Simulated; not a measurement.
## Simulated STM of 1T-BiSI, 2 layers, AB

Aim: Tersoff-Hamann images and vacuum spectra of 1T-BiSI, 2 layers, AB.

Calculated with an electronic-structure code; plane-wave DFT, PBE-D4, built-in PAW, in the first sound run; inputs show where later runs differ.

**1. Starting point**

The cell holds 6 atoms: 2 I, 2 Bi and 2 S. Cell: a = 4.237 Å, b = 4.237 Å, c = 49.193 Å, α = 90.0°, β = 90.0°, γ = 120.0°. Vacuum lies along c.

**2. Relaxation**

The starting cell is a guess, so the in-plane lattice and the atoms are relaxed first, with the slab cut off from its images along the normal.

The input, input.yaml:

```yaml
crystal:
  lattice:
    - [4.237, 0.0, 0.0]
    - [-2.1185, 3.6693496358, 0.0]
    - [0.0, 0.0, 49.1925760177]
  atoms:
    - { symbol: I, position: [0.6666666667, 0.3333333333, 0.4075818268] }
    - { symbol: Bi, position: [0.0, 0.0, 0.4451721563] }
    - { symbol: S, position: [0.3333333333, 0.6666666667, 0.4679829737] }
    - { symbol: I, position: [0.0, 0.0, 0.5320170263] }
    - { symbol: Bi, position: [0.3333333333, 0.6666666667, 0.5696073558] }
    - { symbol: S, position: [0.6666666667, 0.3333333333, 0.5924181732] }
  periodic: [true, true, false]
kpoints:
  mp_grid: { grid: [8, 8, 1] }
hamiltonian:
  xc: pbe
  dispersion: d4
scf:
  occupations: { method: fermi_dirac, width: 0.05 }
  convergence: { dr2_threshold: 1.0e-09 }
relax:
  f_tol: 0.015
  max_steps: 90
  cell: {}
output:
  write_potential: true
  write_density: true
  volumetric_format: npy
```

Run with:

```
$ dft run input.yaml --threads 4 --pin off --max-ram 6144MiB --backend cpu --events-out ev --progress --plain --runs-dir out
```

Numbers of over 12 decimals in the logs are rounded to 6 here.

What it wrote:

```text
Warning: relax.cell: scf.convergence.dr2_threshold = 1e-9 eV is looser than the 1.64597105364e-10 eV advised for a relaxation that steers and ends on the stress (1e-10 eV for each atom of the cell: 6, times the square of relax.cell.stress_2d_tol = 0.05 N/m over 19.1 Å (the atoms' height at the walk's start and 5 Å past either face), 2.619e-2 GPa, over a crystal's default 0.05). What an SCF threshold leaves in a stress goes as its square root, and in the free energy as the threshold itself, and one threshold admits the most on a small cell: [figures from the program's tests cut] Set scf.convergence.dr2_threshold to 1.64597105364e-10 eV or tighter. [rest of the remark cut]
Engine: dft, aarch64-unknown-linux-gnu
Pseudopotentials: kind: paw
Pseudopotential: I, paw, valence charge 17, recommended cutoff 420 eV (normal), I.paw
Pseudopotential: Bi, paw, valence charge 15, recommended cutoff 420 eV (normal), Bi.paw
Pseudopotential: S, paw, valence charge 6, recommended cutoff 420 eV (normal), S.paw
Functional definition: PBE
  parameter kappa = 0.804
  parameter beta = 0.066725
  exchange = pbe_x(kappa = kappa, mu = beta*pi^2/3)
  correlation = pbe_c(beta = beta)
Crystal: 6 atoms, lattice volume = 764.799 Å³
Basis set: ecut = 420 eV, 14871 PW (Γ), exchange–correlation on 60×60×720 points (8 copies of the dense FFT grid, shifted against one another)
Bands: 46, of which v1, the nominal top of the filled ones, is band 38 counted from 1 (37 counted from 0)
Symmetry: 6 space group operations
Space group: P3m1 (ITA 156), of the structure as read, at distance tolerance 9.1e-5 Å
k-points: 10 of 64 (time reversal used)
Non-local potential: I, projectors of the file, l = 0: 2, l = 1: 2, l = 2: 2, l = 3: 2
Non-local potential: Bi, projectors of the file, l = 0: 2, l = 1: 2, l = 2: 2, l = 3: 2
Non-local potential: S, projectors of the file, l = 0: 2, l = 1: 2, l = 2: 2
PAW form: soft (Blöchl's): semilocal exchange-correlation on the pseudo side does not see the compensation charge
PAW one-centre angular grid: I, 590 points (default); XC on 64 Gauss nodes
PAW one-centre angular grid: Bi, 590 points (default); XC on 64 Gauss nodes
PAW one-centre angular grid: S, 110 points (default); XC on 64 Gauss nodes
Initial density: superposition of atomic densities (neutral atoms: chi_scale 0, normalization atom), corrected by the library's trained network
Initial wavefunctions: pseudopotential atomic-orbital guess
Functional: x = pbe(κ = 0.804, μ = 0.219515), c = pbe(β = 0.066725)
SCF iter   1: F=—  HF=-41626.775141 eV  |F-HF|=—  |Δ(HF+E_count)|=         —  Δρ=8.87e-4  dr2=1.33e-1  ethr=1.77e-3  ⟨swp⟩=20.4  Hψ=3271  notcnv=0  defer=3
preconditioner: auto → Resta (q_TF=auto, 1.857 Å⁻¹)  ε∞=1.8  [insulator: Δε(μ)=1.434 eV  Ē_g=9.263 eV  σ=0.050 eV  W_gap=1.00  n_scr=94 (ndim 8)  ℏωp=8.1 eV  f_vac=0.741  D(μ)=0.00/eV (n_scr^D=0)  ε∞_Penn≈1.8  vacuum switching on, ρ_ref=6.2e-3 e/Å³]
SCF iter   2: F=—  HF=-41626.799888 eV  |F-HF|=—  |Δ(HF+E_count)|=   2.47e-2  Δρ=2.15e-3  dr2=3.73e-1  ethr=1.75e-4  ⟨swp⟩=5.6  Hψ=1081  notcnv=0  defer=18
SCF iter   3: F=—  HF=-41626.760793 eV  |F-HF|=—  |Δ(HF+E_count)|=   3.91e-2  Δρ=3.17e-4  dr2=2.97e-3  ethr=1.75e-4  ⟨swp⟩=4.6  Hψ=708  notcnv=0  defer=18
SCF iter   4: F=—  HF=-41626.761264 eV  |F-HF|=—  |Δ(HF+E_count)|=   4.71e-4  Δρ=1.94e-4  dr2=5.44e-4  ethr=3.91e-6  ⟨swp⟩=3.9  Hψ=1089  notcnv=0  defer=17
SCF iter   5: F=—  HF=-41626.761324 eV  |F-HF|=—  |Δ(HF+E_count)|=   6.02e-5  Δρ=1.04e-4  dr2=4.39e-4  ethr=7.16e-7  ⟨swp⟩=2.8  Hψ=725  notcnv=0  defer=17
SCF iter   6: F=—  HF=-41626.761316 eV  |F-HF|=—  |Δ(HF+E_count)|=   7.98e-6  Δρ=6.09e-5  dr2=1.84e-4  ethr=5.78e-7  ⟨swp⟩=2.5  Hψ=615  notcnv=0  defer=17
SCF iter   7: F=—  HF=-41626.761311 eV  |F-HF|=—  |Δ(HF+E_count)|=   4.90e-6  Δρ=3.33e-5  dr2=5.67e-5  ethr=2.43e-7  ⟨swp⟩=1.8  Hψ=503  notcnv=0  defer=17
SCF iter   8: F=—  HF=-41626.761211 eV  |F-HF|=—  |Δ(HF+E_count)|=   1.00e-4  Δρ=1.15e-5  dr2=4.31e-6  ethr=7.46e-8  ⟨swp⟩=2.1  Hψ=548  notcnv=0  defer=17
SCF iter   9: F=—  HF=-41626.760922 eV  |F-HF|=—  |Δ(HF+E_count)|=   2.89e-4  Δρ=2.77e-6  dr2=1.82e-7  ethr=5.67e-9  ⟨swp⟩=2.6  Hψ=770  notcnv=0  defer=17
SCF iter  10: F=—  HF=-41626.760922 eV  |F-HF|=—  |Δ(HF+E_count)|=   2.47e-8  Δρ=7.93e-7  dr2=5.67e-9  ethr=2.39e-10  ⟨swp⟩=3.2  Hψ=847  notcnv=0  defer=17
SCF iter  11: F=—  HF=-41626.760922 eV  |F-HF|=—  |Δ(HF+E_count)|=   2.35e-9  Δρ=2.58e-7  dr2=3.19e-9  ethr=1.32e-12  ⟨swp⟩=13.3  Hψ=3984  notcnv=0
SCF iter  12: F=—  HF=-41626.760922 eV  |F-HF|=—  |Δ(HF+E_count)|=  3.78e-10  Δρ=2.16e-7  dr2=3.28e-9  ethr=4.20e-12  ⟨swp⟩=2.0  Hψ=555  notcnv=0  defer=17
SCF iter  13: F=-41626.760922 eV  HF=-41626.760922 eV  |F-HF|=4.07e-10  |Δ(HF+E_count)|=  7.28e-12  Δρ=8.35e-8  dr2=3.07e-10  ethr=1.32e-12  ⟨swp⟩=9.0  Hψ=2879  notcnv=0
SCF 1 converged in 13 iterations: F = -41626.760922 eV  dr2 = 3.07e-10
  greatest PAW one-centre occupation: 0.999 electrons in one spin orbital (limit 2), on the I atom at site 3 (counted from 0), in its partial waves of l = 2
relax step   1: F+E_penalty+E_count = -41626.76092223 eV  Δ(F+E_penalty+E_count) = +0.000e0 eV  max|allowed force component| = 1.607e0 eV/Å  Δτ_max = 0.0000 Å  P = +4.435 N/m  Ω = 764.799 Å³  fix = [c, alpha, beta]  reactions: c +0.000 N/m  (13 SCF iters, accepted)
Crystal: 6 atoms, lattice volume = 770.665 Å³
Basis set: ecut = 420 eV, 15003 PW (Γ), exchange–correlation on 60×60×720 points (8 copies of the dense FFT grid, shifted against one another)
Initial density: handed on by an earlier stage of this run
Initial wavefunctions: those handed on with the density
iter 1 solved again at ethr=5.98e-4 eV; its pass at ethr=3.10e-3 eV (dr2=4.54e-1 eV) is discarded
SCF iter   1: F=—  HF=-41627.351323 eV  |F-HF|=—  |Δ(HF+E_count)|=         —  Δρ=3.13e-3  dr2=4.73e-1  ethr=5.98e-4  ⟨swp⟩=2.4  Hψ=2969  notcnv=0
preconditioner: auto → Resta (q_TF=auto, 1.854 Å⁻¹)  ε∞=1.8  [insulator: Δε(μ)=1.215 eV  Ē_g=8.905 eV  σ=0.050 eV  W_gap=1.00  n_scr=94 (ndim 8)  ℏωp=8.0 eV  f_vac=0.734  D(μ)=0.00/eV (n_scr^D=0)  ε∞_Penn≈1.8  vacuum switching on, ρ_ref=5.8e-3 e/Å³]
SCF iter   2: F=—  HF=-41627.452411 eV  |F-HF|=—  |Δ(HF+E_count)|=   1.01e-1  Δρ=4.38e-3  dr2=1.78e0  ethr=5.98e-4  ⟨swp⟩=5.3  Hψ=1239  notcnv=0  defer=14  recentre
SCF iter   3: F=—  HF=-41627.300965 eV  |F-HF|=—  |Δ(HF+E_count)|=   1.51e-1  Δρ=1.75e-3  dr2=6.75e-2  ethr=5.98e-4  ⟨swp⟩=4.2  Hψ=801  notcnv=0  defer=20
SCF iter   4: F=—  HF=-41627.290769 eV  |F-HF|=—  |Δ(HF+E_count)|=   1.02e-2  Δρ=4.77e-4  dr2=4.33e-3  ethr=8.89e-5  ⟨swp⟩=2.9  Hψ=799  notcnv=0  defer=20
[...]
SCF iter  10: F=—  HF=-41627.376121 eV  |F-HF|=—  |Δ(HF+E_count)|=   6.14e-8  Δρ=1.21e-6  dr2=1.21e-8  ethr=8.26e-11  ⟨swp⟩=3.0  Hψ=888  notcnv=0  defer=1
SCF iter  11: F=-41627.376121 eV  HF=-41627.376121 eV  |F-HF|=5.82e-10  |Δ(HF+E_count)|=   1.27e-8  Δρ=3.03e-7  dr2=8.01e-10  ethr=1.32e-12  ⟨swp⟩=11.4  Hψ=4295  notcnv=0
SCF 3 converged in 11 iterations: F = -41627.376121 eV  dr2 = 8.01e-10
relax step   3: F+E_penalty+E_count = -41627.37612057 eV  Δ(F+E_penalty+E_count) = -8.612e-2 eV  max|allowed force component| = 1.229e-1 eV/Å  Δτ_max = 0.1912 Å  P = -0.958 N/m  Ω = 745.892 Å³  energy of the carried Pulay correction = +6.951e-4 eV  fix = [c, alpha, beta]  reactions: c -0.000 N/m  (11 SCF iters, accepted)
[...]
relax step   4: F+E_penalty+E_count = -41627.40308902 eV  Δ(F+E_penalty+E_count) = -2.697e-2 eV  max|allowed force component| = 9.610e-2 eV/Å  Δτ_max = 0.1688 Å  P = -0.125 N/m  Ω = 724.354 Å³  energy of the carried Pulay correction = +1.509e-3 eV  fix = [c, alpha, beta]  reactions: c -0.000 N/m  (13 SCF iters, accepted)
[...]
relax step   5: F+E_penalty+E_count = -41627.40454652 eV  Δ(F+E_penalty+E_count) = -1.457e-3 eV  max|allowed force component| = 1.826e-2 eV/Å  Δτ_max = 0.0332 Å  P = -0.000 N/m  Ω = 726.142 Å³  energy of the carried Pulay correction = +1.440e-3 eV  fix = [c, alpha, beta]  reactions: c -0.000 N/m  (10 SCF iters, accepted)
[...]
relax step   6: F+E_penalty+E_count = -41627.40467246 eV  Δ(F+E_penalty+E_count) = -1.259e-4 eV  max|allowed force component| = 4.874e-4 eV/Å  Δτ_max = 0.0040 Å  P = -0.003 N/m  Ω = 725.350 Å³  energy of the carried Pulay correction = +1.470e-3 eV  fix = [c, alpha, beta]  reactions: c -0.000 N/m  (8 SCF iters, accepted)
Initial wavefunctions: pseudopotential atomic-orbital guess (no wavefunctions were taken with the density)
iter 1 solved again at ethr=4.04e-6 eV; its pass at ethr=3.10e-3 eV (dr2=3.07e-3 eV) is discarded
SCF iter   1: F=—  HF=-41627.403261 eV  |F-HF|=—  |Δ(HF+E_count)|=         —  Δρ=2.85e-5  dr2=1.16e-6  ethr=4.04e-6  ⟨swp⟩=4.5  Hψ=4624  notcnv=0
eigensolver tolerance schedule: the retry pair's looser diagonalisation over-reported the residual by 2654.83 of it (diagonalisation noise at an unbounded share of the residual, at the tolerance the schedule requests for it); recorded, not acted on — ethr = c·dr2/N_el stays at c = 1.0e-1
preconditioner: auto → Resta (q_TF=auto, 1.873 Å⁻¹)  ε∞=1.9  [insulator: Δε(μ)=1.670 eV  Ē_g=8.878 eV  σ=0.050 eV  W_gap=1.00  n_scr=94 (ndim 8)  ℏωp=8.3 eV  f_vac=0.720  D(μ)=0.00/eV (n_scr^D=0)  ε∞_Penn≈1.9  vacuum switching on, ρ_ref=5.7e-3 e/Å³]
SCF iter   2: F=—  HF=-41627.403285 eV  |F-HF|=—  |Δ(HF+E_count)|=   2.41e-5  Δρ=1.32e-5  dr2=2.32e-7  ethr=1.52e-9  ⟨swp⟩=6.2  Hψ=1685  notcnv=0
SCF iter   3: F=—  HF=-41627.403285 eV  |F-HF|=—  |Δ(HF+E_count)|=   2.89e-7  Δρ=3.49e-6  dr2=1.94e-7  ethr=3.05e-10  ⟨swp⟩=3.5  Hψ=1006  notcnv=0
SCF iter   4: F=—  HF=-41627.403285 eV  |F-HF|=—  |Δ(HF+E_count)|=   1.99e-8  Δρ=2.19e-6  dr2=2.89e-7  ethr=2.56e-10  ⟨swp⟩=2.2  Hψ=608  notcnv=0
SCF iter   5: F=—  HF=-41627.403285 eV  |F-HF|=—  |Δ(HF+E_count)|=   1.93e-8  Δρ=1.03e-6  dr2=2.96e-8  ethr=2.56e-10  ⟨swp⟩=1.8  Hψ=554  notcnv=0
SCF iter   6: F=—  HF=-41627.403285 eV  |F-HF|=—  |Δ(HF+E_count)|=   1.42e-9  Δρ=3.84e-7  dr2=4.35e-9  ethr=3.90e-11  ⟨swp⟩=2.0  Hψ=617  notcnv=0
SCF iter   7: F=—  HF=-41627.403285 eV  |F-HF|=—  |Δ(HF+E_count)|=  1.46e-11  Δρ=1.61e-7  dr2=1.05e-9  ethr=5.72e-12  ⟨swp⟩=2.6  Hψ=697  notcnv=0
SCF iter   8: F=-41627.403285 eV  HF=-41627.403285 eV  |F-HF|=2.91e-11  |Δ(HF+E_count)|=  1.16e-10  Δρ=7.20e-8  dr2=3.62e-11  ethr=1.32e-12  ⟨swp⟩=16.1  Hψ=3476  notcnv=0
SCF 7 converged in 8 iterations: F = -41627.403285 eV  dr2 = 3.62e-11
relax step   7: F+E_penalty+E_count = -41627.40328546 eV  Δ(F+E_penalty+E_count) = +1.387e-3 eV  max|allowed force component| = 6.424e-4 eV/Å  Δτ_max = 0.0000 Å  P = -0.005 N/m  Ω = 725.350 Å³  fix = [c, alpha, beta]  reactions: c -0.000 N/m  stress off target by 4.94e-3 N/m on what of the cell is left free  SCF on the basis re-selected at this cell (its energy is not comparable with the rows above)  (8 SCF iters)
basis re-selected at this cell: Δ(F+E_penalty+E_count) = +1.387e-3 eV, ΔP = -0.002 N/m vs the last step (what re-selecting the basis moved, of the pressure what is left beyond the Pulay correction that the steps carried, after the strain that the cell walked since its last selection, with what the two solves' SCF thresholds leave and, on support functions, any second-order correction that the steps lacked; it is no m [...]
WARN: The output density's exchange-correlation potential varies sharply where the density is thin. Do not read a vacuum level from v_tot or v_xc, or from such a field of the output density. On a cell that repeats whose density bears no net charge and no dipole along the vacuum's axis use v_es (v_loc + v_h of the components); under efield.dipole_correction with no amplitude use v_es + v_field, which holds any externa [...]
SCF converged after 8 iterations
Free energy (F): -41627.403285 eV
Harris-Foulkes:  -41627.403285 eV  (|F-HF|=2.91e-11)
Internal energy: -41627.403285 eV  (E = F + TS)
E sigma→0 (E₀):  -41627.403285 eV
Fermi energy:    -5.223863 eV
--- Per-component energies (eV) ---
  E_band       = -1975.379698
  E_kinetic    = 1190.578932
  E_local      = -296379.912579  (includes V_loc(G=0)·N_el)
  E_nonlocal   = 999.684903
  E_hartree    = 147173.655975
  E_xc         = -753.429372
  E_vxc        = -720.475504  (∫ρ·V_xc dr)
  E_paw        = -32157.154883  (= ΣΔE_a)
  E_vpaw       = -1412.565148  (= ΣTr[D̂ρ^β])
  E_aug_tail   = -0.000879  (compensation charges beyond the density's cutoff)
  E_ewald      = 138301.183049
  E_disp       = -2.008432  (pairwise vdW)
  E_smearing   = -0.000000  (= −TS)
  E_closure    = 0.000000  (closes the sum)
  Σ components = -41627.403285   (vs F -41627.403285, Δ=0.00e0)
--- Forces (eV/Å), atoms counted from 1 ---
  atom   1  I      0.00000000     0.00000000    -0.00032775
  atom   2  Bi     0.00000000     0.00000000    -0.00013513
  atom   3  S     -0.00000000    -0.00000000     0.00023557
  atom   4  I      0.00000000     0.00000000    -0.00027112
  atom   5  Bi     0.00000000     0.00000000    -0.00014436
  atom   6  S      0.00000000    -0.00000000     0.00064235
  max |Σ_I F_I| component: 4.32e-7 eV/Å
--- 2D stress c σ (N/m, compression-positive) ---
       -0.004942       0.000000      -0.000000
       -0.000000      -0.004942      -0.000000
       -0.000000      -0.000000      -0.000000
  P = ½ c Tr σ = -0.0049 N/m
--- Band table (eV; the first three rows and the last of 10) ---
  k-point 0: bands = [... 34 lower, -6.6730, -6.4710, -6.3999, -6.3999, -4.4417, -3.9970, -3.5521, -3.5521, ... 4 higher]
  k-point 1: bands = [... 34 lower, -6.7333, -6.4492, -6.3717, -6.1828, -4.1837, -3.8511, -3.3934, -3.3174, ... 4 higher]
  k-point 2: bands = [... 34 lower, -6.8978, -6.6523, -6.5942, -6.3173, -4.0630, -3.6318, -2.8865, -2.7409, ... 4 higher]
  k-point 9: bands = [... 34 lower, -7.3701, -7.2550, -6.7549, -6.3708, -2.9706, -2.9274, -2.5463, -2.4947, ... 4 higher]
  the weakly bound empty levels are not read free of the cell's end (no_gap_told)
--- Relaxed structure (6 steps of the walk, 6 accepted, 1 SCFs on fresh bases) ---
  F+E_penalty+E_count = -41627.40328546 eV   max|allowed force component| = 6.424e-4 eV/Å   (the final SCF, on the basis selected at the relaxed cell)
  cell:  # Å, volume = 725.3500 Å³
    - [4.126280, 0.0, 0]
    - [-2.063140, 3.573463, 0]
    - [0, 0, 49.1925760177]
  atoms:
    - { symbol: I, position: [0.666667, 0.333333, 0.396532] }
    - { symbol: Bi, position: [0, 0, 0.440970] }
    - { symbol: S, position: [0.333333, 0.666667, 0.468514] }
    - { symbol: I, position: [0, 0, 0.530797] }
    - { symbol: Bi, position: [0.333333, 0.666667, 0.575188] }
    - { symbol: S, position: [0.666667, 0.333333, 0.602780] }
```

It took 67 s on 4 threads of Arm Neoverse V2, shared host; peak memory 1.4 GiB.

Relaxation path:

```tsv
step	energy less that of the first step (eV)	largest force component (eV/Å)	volume (Å³)
1	0.0000	1.6069	764.80
2	-0.5291	0.2688	770.66
3	-0.6152	0.1229	745.89
4	-0.6422	0.0961	724.35
5	-0.6436	0.0183	726.14
6	-0.6437	0.0005	725.35
7*	-0.6424	0.0006	725.35
```

Relaxation steps marked * repeat the geometry before them on a plane-wave basis chosen anew for their cell, so energy and pressure can jump there.

Forces are held to the 6 operations that the run works with; a distortion that breaks them can't arise in this run.

```tsv
cell as run	before	after	change
a (Å)	4.237	4.126	-2.6 %
b (Å)	4.237	4.126	-2.6 %
```

The atoms that moved most (Å, along periodic axes as changes of fractional coordinates times the final cell, across vacuum about the mean position):

```tsv
atom	dx	dy	dz	length
I1	0.000	0.000	-0.544	0.544
S6	0.000	0.000	0.510	0.510
Bi5	0.000	0.000	0.275	0.275
Bi2	0.000	0.000	-0.207	0.207
I4	0.000	0.000	-0.060	0.060
S3	0.000	0.000	0.026	0.026
```

The relaxed structure:

```xyz
6
Lattice="4.1263 0.0000 0.0000 -2.0631 3.5735 0.0000 0.0000 0.0000 49.1926" Properties=species:S:1:pos:R:3
I     2.0631    1.1912   19.5064
Bi    0.0000    0.0000   21.6924
S     0.0000    2.3823   23.0474
I     0.0000    0.0000   26.1113
Bi    0.0000    2.3823   28.2950
S     2.0631    1.1912   29.6523
```

The lattice constant a goes from 4.237 to 4.126 Å.

(Part 1 of 4 ends here.)

[Logs are printed without paths, hosts, clocks, repeated set-up lines and the standing remarks that a program may print on its own settings, such as how far it seeks lower states.]

[Hosts, paths, dates, database ids (printed as entryN), source tags and the programs' standing remarks are cut or masked in the printed files.]
